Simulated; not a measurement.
## honeycomb GeSe bilayer, like faces together: gap against applied field, fitted and tested on a withheld row

System: honeycomb GeSe bilayer, like faces together, 2 Se and 2 Ge in the cell. Cell as run: a = 3.715, b = 3.715, c = 23.406 Å, angles 90.0, 90.0, 120.0°, 4 atoms. From the study “Honeycomb GeSe bilayer (like faces together) in a perpendicular field”.

Method: plane-wave DFT, PBE-D3(BJ), built-in PAW; response to a field along the normal, atoms held. The program's warnings: xc potential rough in thin density. Semilocal functionals give gaps that are too small, and excitons are not included. The field series itself is without spin-orbit coupling.

The smaller of the gaps on the path and on the k-mesh, counted as 0 under 0.03 eV.

Computed values, one withheld:

| applied field (V/Å) | gap (eV) |
| --- | --- |
| -0.25 | ? |
| -0.03 | 0.6878 |
| 0 | 0.6862 |
| 0.03 | 0.6847 |
| 0.15 | 0.6781 |
| 0.25 | 0.6725 |

**Question.** Fit the rows given and predict the gap at applied field = -0.25 V/Å.

**Law.** A field shifts band edges to first order where they sit on different layers and to second order through mixing, so the gap is fitted as a parabola in the field. In symbols, E_g = c0 + c1 F + c2 F², with gap in eV.

**Fit.** Least squares on 5 rows gives c0 = 0.686233, c1 = -0.052655 and c2 = -0.0092488.

| applied field (V/Å) | computed | fit | computed − fit |
| --- | --- | --- | --- |
| -0.03 | 0.6878 | 0.68780 | 0.00000 |
| 0 | 0.6862 | 0.68623 | -0.00003 |
| 0.03 | 0.6847 | 0.68465 | 0.00005 |
| 0.15 | 0.6781 | 0.67813 | -0.00003 |
| 0.25 | 0.6725 | 0.67249 | 0.00001 |

The linear term is -0.0527 eV per V/Å and the quadratic one -0.00925 eV per (V/Å)².

**Prediction.** At applied field = -0.25 V/Å the law predicts 0.69882 eV. The computed value is 0.6987 eV, 0.00012 below the prediction (under 0.1 % of it). The row lies beyond the fitted rows, so this is an extrapolation. The miss is 3.8 times the rms residual of the fit, 0.00003.

Measured cost of this study's runs, whether or not they are used above (PBE-D3(BJ), GeSe, 4 atoms, k-mesh 18×18×1, cutoff 420 eV), all on 4 threads of Arm Neoverse V1, shared host:

| run | runs | wall time |
| --- | --- | --- |
| SCF, bands and DOS | 2 | 23 to 26 s each |
| SCF and bands | 4 | 19 s each |

[Hosts, paths, dates, database ids (printed as entryN), source tags and the programs' standing remarks are cut or masked in the printed files.]

[Maps of the electrostatic potential energy from the program leave out the sawtooth potential of an applied field or a dipole correction, so their vacuum need not be flat; planar profiles and work functions include it.]
